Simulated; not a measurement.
# Ta2NOS MXene monolayer: dipole of the cell against applied field, fitted and tested on a withheld row

System: Ta2NOS MXene monolayer, 1 S, 2 Ta, 1 N and 1 O in the cell. Cell as run: a = 3.155, b = 3.155, c = 22.959 Å, angles 90.0, 90.0, 120.0°, 5 atoms. From the study “Ta2NOS MXene monolayer in a perpendicular field”.

Method: plane-wave DFT, LDA, built-in PAW; response to a field along the normal, atoms held. The program's warnings: vacuum below Fermi and xc potential rough in thin density. There is no gap over 0.03 eV, with or without the field. The first relaxation ran with spin and lost its moment, and the later runs have none; other magnetic states were not tried. Spin-orbit coupling is left out, which matters for the bands of elements this heavy.

The table, with one value held back:

| applied field (V/Å) | dipole of the cell (e·Å) |
| --- | --- |
| -0.3 | -0.0897 |
| -0.1 | ? |
| 0 | 0.0024 |
| 0.1 | 0.0331 |
| 0.5 | 0.1564 |

**Question.** What dipole of the cell should the row at applied field = -0.1 V/Å hold? Fit a suitable law to the other rows.

**Law.** In a weak field the induced dipole is proportional to the field, so the points should lie on a straight line whose intercept is the permanent dipole. In symbols, p = c0 + c1 F, with dipole of the cell in e·Å.

**Fit.** Least squares on 4 rows: the means are 0.075 for F and 0.02555 for the value; the sums about the means are Sxx = 0.3275 and Sxy = 0.100755. So c1 = Sxy/Sxx = 0.307649 and c0 = 0.02555 − c1 × 0.075 = 0.0024763.

| applied field (V/Å) | computed | fit | computed − fit |
| --- | --- | --- | --- |
| -0.3 | -0.0897 | -0.08982 | 0.00012 |
| 0 | 0.0024 | 0.00248 | -0.00008 |
| 0.1 | 0.0331 | 0.03324 | -0.00014 |
| 0.5 | 0.1564 | 0.15630 | 0.00010 |

The slope, 0.308 e Å²/V, is the response of the cell; times 14.40 eV Å it is a polarisability volume α of 4.43 Å³. Over the cell's area of 8.622 Å², 4πα/A = 6.46 Å, which in a slab model is d (1 − 1/ε).

**Prediction.** At applied field = -0.1 V/Å the law predicts -0.02829 e·Å. The computed value is -0.0284 e·Å, 0.00011 below the prediction. The row lies between fitted rows, so this is an interpolation. The miss is about equal to the rms residual of the fit, 0.00011.

Measured cost of this study's runs, whether or not they are used above (LDA, Ta2SNO, 5 atoms, k-mesh 18×18×1, cutoff 420 eV), all on 2 threads of Arm Neoverse N1, shared host:

| run | runs | wall time |
| --- | --- | --- |
| SCF, bands and DOS | 2 | 80 to 82 s each |
| SCF and bands | 3 | 41 to 45 s each |

[Hosts, paths, dates, database ids (printed as entryN), source tags and the programs' standing remarks are cut or masked in the printed files.]

[Maps of the electrostatic potential energy from the program leave out the sawtooth potential of an applied field or a dipole correction, so their vacuum need not be flat; planar profiles and work functions include it.]
